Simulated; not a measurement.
# What Rb3Sb (model cell, started as anti-ReO3 type) distorts into, part 3 of 3

Aim: this structure of Rb3Sb (model cell, started as anti-ReO3 type) is to be tested for unstable modes, and one is followed downhill.

DFT PBEsol, scalar-relativistic, plane waves, PAW; PAW set soft_1.

So far. Step 5 (Energy along the mode, all amplitudes (two of the runs …): The lowest of the steps tried is the last one, at 0.6 Å, 1.90 meV/atom below the parent; the bottom of the well need not coincide with a step. Step 7 (The new phase in its own primitive cell): The largest force component left is 0.56 meV/Å and the pressure is 0.002 GPa, within the tolerances set. The cell now holds 76.87 Å³/atom. The relaxed cell has a, b, c = 10.139, 13.241, 9.162 Å (conventional setting).

The structure was built from a prototype and need not be the compound's stable phase.

### 8. Modes of the new phase

A relaxed structure may still be a saddle point, so its zone-centre modes are computed. No field response is asked, since the mesh shows no gap.

The input, input.yaml:

```yaml
crystal:
  lattice:
    - [-5.0696701742, 6.6202507717, 4.5809643757]
    - [5.0696701742, -6.6202507717, 4.5809643757]
    - [5.0696701742, 6.6202507717, -4.5809643757]
  atoms:
    - { symbol: Sb, position: [0.0, 0.0, 0.0] }
    - { symbol: Sb, position: [0.5, 0.0, 0.5] }
    - { symbol: Rb, position: [0.3175148627, 0.0, 0.8175148627] }
    - { symbol: Rb, position: [0.6824851373, 0.0, 0.1824851373] }
    - { symbol: Rb, position: [0.6824851373, 0.5, 0.6824851373] }
    - { symbol: Rb, position: [0.3175148627, 0.5, 0.3175148627] }
    - { symbol: Rb, position: [0.893027972, 0.143027972, 0.75] }
    - { symbol: Rb, position: [0.106972028, 0.856972028, 0.25] }
kpoints:
  mp_grid: { grid: [6, 6, 6] }
hamiltonian:
  xc: pbesol
  pseudopotentials: { kind: paw, paw: { folder: soft_1 }, xc_functional: pbe }
scf:
  occupations: { method: methfessel_paxton, width: 0.2 }
output:
  eigenvalues: true
phonons:
  method: dfpt
```

The run is started by

```console
$ dft run input.yaml --threads 4 --pin off --max-ram 10240MiB --backend cpu --events-out ev --progress --plain --runs-dir out
```

Numbers of over 12 decimals in the logs are rounded to 6 here.

Log:

```text
Engine: dft, aarch64-unknown-linux-gnu
Pseudopotentials: kind: paw
Pseudopotential: Sb, paw, valence charge 15, recommended cutoff 420 eV (normal), soft_1/Sb.paw
Pseudopotential: Rb, paw, valence charge 9, recommended cutoff 420 eV (normal), soft_1/Rb.paw
Functional definition: PBEsol
  exchange = pbesol_x
  correlation = pbesol_c
Crystal: 8 atoms, lattice volume = 614.994 Å³
Basis set: ecut = 420 eV, 11981 PW (Γ), exchange–correlation on 128×128×128 points (8 copies of the dense FFT grid, shifted against one another)
Bands: 51, of which v1, the nominal top of the filled ones, is band 42 counted from 1 (41 counted from 0)
Symmetry: 8 space group operations
k-points: 112 of 216 (irreducible under 1 space group operation, time reversal used)
Non-local potential: Sb, projectors of the file, l = 0: 2, l = 1: 2, l = 2: 2, l = 3: 1
Non-local potential: Rb, projectors of the file, l = 0: 3, l = 1: 2, l = 2: 2
PAW form: soft (Blöchl's): semilocal exchange-correlation on the pseudo side does not see the compensation charge
PAW frozen core: Sb, regenerated for the run's functional, and the local potential with it (the file was generated under x = pbe(κ = 0.804, μ = 0.219515), c = pbe(β = 0.066725))
PAW frozen core: Rb, regenerated for the run's functional, and the local potential with it (the file was generated under x = pbe(κ = 0.804, μ = 0.219515), c = pbe(β = 0.066725))
PAW one-centre angular grid: Sb, 590 points (default); XC on 64 Gauss nodes
PAW one-centre angular grid: Rb, 110 points (default); XC on 64 Gauss nodes
Initial density: superposition of atomic densities (chi_scale 0.1, normalization cell, long waves kept (reshape's long-wave potential 0.02 eV rms))
Initial wavefunctions: pseudopotential atomic-orbital guess
Functional: x = pbesol(κ = 0.804, μ = 0.123457), c = pbesol(β = 0.046)
SCF iter   1: F=—  HF=-32121.901834 eV  |F-HF|=—  |Δ(HF+E_count)|=         —  Δρ=2.05e-2  dr2=4.55e0  ethr=3.10e-3  ⟨swp⟩=9.2  Hψ=26471  notcnv=0
preconditioner: auto → LDOS  [metal: Δε(μ)=0.048 eV  Ē_g=2.393 eV  σ=0.200 eV  W_gap=0.20  n_scr=68 (ndim 8)  ℏωp=5.2 eV  f_vac=0.084  D(μ)=3.20/eV (n_scr^D=14)  β→1.0]
SCF iter   2: F=—  HF=-32120.517587 eV  |F-HF|=—  |Δ(HF+E_count)|=    1.38e0  S|Δr|=    0.00e0  Δρ=1.29e-2  dr2=1.04e0  ethr=3.10e-3  ⟨swp⟩=3.4  Hψ=13259  notcnv=0  defer=212
SCF iter   3: F=—  HF=-32120.058176 eV  |F-HF|=—  |Δ(HF+E_count)|=   4.59e-1  S|Δr|=    0.00e0  Δρ=2.87e-3  dr2=1.08e-1  ethr=1.24e-3  ⟨swp⟩=2.9  Hψ=10935  notcnv=0  defer=212
SCF iter   4: F=—  HF=-32120.030192 eV  |F-HF|=—  |Δ(HF+E_count)|=   2.80e-2  S|Δr|=    0.00e0  Δρ=8.20e-4  dr2=8.06e-3  ethr=1.28e-4  ⟨swp⟩=2.2  Hψ=10806  notcnv=0  defer=176
SCF iter   5: F=—  HF=-32120.029870 eV  |F-HF|=—  |Δ(HF+E_count)|=   3.22e-4  S|Δr|=    0.00e0  Δρ=2.18e-4  dr2=2.54e-4  ethr=9.59e-6  ⟨swp⟩=2.4  Hψ=9532  notcnv=0  defer=176
SCF iter   6: F=—  HF=-32120.030045 eV  |F-HF|=—  |Δ(HF+E_count)|=   1.75e-4  S|Δr|=    0.00e0  Δρ=7.22e-5  dr2=3.87e-5  ethr=3.03e-7  ⟨swp⟩=2.0  Hψ=10252  notcnv=0  defer=176
SCF iter   7: F=—  HF=-32120.030044 eV  |F-HF|=—  |Δ(HF+E_count)|=   1.28e-6  S|Δr|=    0.00e0  Δρ=1.35e-5  dr2=3.71e-6  ethr=4.61e-8  ⟨swp⟩=2.0  Hψ=8359  notcnv=0  defer=176
SCF iter   8: F=—  HF=-32120.030321 eV  |F-HF|=—  |Δ(HF+E_count)|=   2.77e-4  S|Δr|=    0.00e0  Δρ=2.04e-6  dr2=2.48e-8  ethr=4.42e-9  ⟨swp⟩=2.0  Hψ=6489  notcnv=0  defer=176
SCF iter   9: F=—  HF=-32120.030321 eV  |F-HF|=—  |Δ(HF+E_count)|=   2.63e-8  S|Δr|=    0.00e0  Δρ=7.74e-7  dr2=5.14e-9  ethr=2.95e-11  ⟨swp⟩=3.0  Hψ=13239  notcnv=0  defer=176
SCF iter  10: F=—  HF=-32120.030321 eV  |F-HF|=—  |Δ(HF+E_count)|=  2.44e-10  S|Δr|=    0.00e0  Δρ=2.07e-7  dr2=4.31e-10  ethr=6.11e-12  ⟨swp⟩=2.0  Hψ=8456  notcnv=0  defer=176
SCF iter  11: F=—  HF=-32120.030321 eV  |F-HF|=—  |Δ(HF+E_count)|=  2.36e-10  S|Δr|=    0.00e0  Δρ=5.35e-8  dr2=2.30e-11  ethr=1.00e-12  ⟨swp⟩=3.0  Hψ=9728  notcnv=0  defer=176
SCF iter  12: F=-32120.030321 eV  HF=-32120.030321 eV  |F-HF|=0.00e0  |Δ(HF+E_count)|=  3.64e-12  S|Δr|=    0.00e0  Δρ=1.19e-8  dr2=2.33e-12  ethr=1.00e-12  ⟨swp⟩=17.5  Hψ=35624  notcnv=0
SCF 1 converged in 12 iterations: F = -32120.030321 eV  dr2 = 2.33e-12
[...]
DFPT response loops at Γ: preconditioner auto → none (partly filled bands, converged f_vac=0.321); β = 0.50; Broyden in place of MSR1
the response loops of the zone centre start from zero, take more passes and end by a threshold: the memory limit or budget leaves too little room for the subspace of the ground state's own states beside the solves, or none could be made (phonons.method)
```

Elapsed: 8.7 min, on 4 threads of Arm Neoverse V1, shared host; peak memory 7.6 GiB.

The run was cut off at the time limit after its SCF cycle had converged; no result of it is taken.

The program's message: “Warning:”

### 9. Summary of results

```yaml
unstable_mode_of_the_parent: q = (-0.5, -0.5, -0.5), 12i cm⁻¹
depth_at_the_lowest_point_sampled: 1.90 meV/atom
largest_atomic_shift_at_that_point: 0.6 Å
space_group_reached_within_0p01_a: Imma
energy_gained_over_the_parent_first_relaxation_on_the_mesh_of_the_frozen_mode: 11.8 meV/atom
volume_per_atom_phase_reached: 76.9 Å³
```

What this shows: Along this mode the structure falls into Imma, 11.8 meV/atom below the parent. At the parent's cell the well is 1.901 meV/atom deep on the steps tried, with its lowest point at a shift of 0.6 Å. That is the last step tried, so the steps alone don't bracket the bottom of the well. Relaxing atoms and cell changes the gain by +9.86 meV/atom against the lowest step (energies at zero smearing). Most of the total comes from this relaxation. The modes of the phase reached were not computed on this path. Of the 4 patterns followed to their end from this parent, this one ends 18.2 meV/atom above the lowest, R-3c. Each path keeps the symmetry of its pattern, so a lower phase may lie along a pattern not tried. With no gap, or one that is small against the smearing, the frequencies hang on the k mesh and the smearing, most of all near Kohn anomalies. Spin-orbit coupling is left out, which can matter for the heavy elements here. The PAW files were made for PBE and serve the other functionals too. A phonon run warned that its eigensolver left some bands unconverged in a pass. The starting cell was built on a prototype and not taken from a measurement, so the phase need not exist.

[Logs are printed without paths, hosts, clocks, repeated set-up lines and the standing remarks that a program may print on its own settings, such as how far it seeks lower states.]

[Hosts, paths, dates, database ids (printed as entryN), source tags and the programs' standing remarks are cut or masked in the printed files.]
